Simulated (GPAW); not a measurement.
### Screening of a field by N/W(110)

The cell holds 5 atoms: 4 W and 1 N. Its edges and angles: a = 2.737 Å, b = 2.737 Å, c = 22.561 Å, α = 90.0°, β = 90.0°, γ = 70.5°. Vacuum lies along c.

```yaml
method: GPAW, PAW setups; slab in vacuum (and 2 further levels or steps)
program: GPAW 26.7.0
settings_of_one_run: mode pw, cutoff 500 eV, PBE, k mesh (12, 12), fermi-dirac smearing, smearing width 0.1 eV, nbands 160, dipole on, probe 4.8 Å
cost: 10 runs, 2.6 h in all on 1 thread of Arm Neoverse V1, shared host (the runs of this entry)
notes: The in-plane lattice was kept as typed, which isn’t the functional’s own and leaves some strain; spin-orbit coupling and temperature are left out.
work_function_upper_and_lower_face: 6.502 and 4.856 eV
dipole_along_the_normal: -0.0639 e Å
induced_dipole_per_field: 0.414 e Å per V/Å
out_of_plane_polarisability_per_area_alpha_eps_0_a: 10.6 Å
```

The field induces 0.414 e Å per V/Å, a polarisable thickness α/(ε0 A) of 10.6 Å beside 7.89 Å between the outermost nuclei. A perfect conductor would give the distance between its two image planes; a dielectric of thickness t gives t(1 - 1/ε). The two faces differ by 1.6 eV, the step that the slab's dipole makes (e p/(ε0 A) gives 1.6 eV), so the dipole layer is needed.

[Logs are printed without paths, hosts, clocks, repeated set-up lines and the standing remarks that a program may print on its own settings, such as how far it seeks lower states.]

[Hosts, paths, dates, database ids (printed as entryN), source tags and the programs' standing remarks are cut or masked in the printed files.]
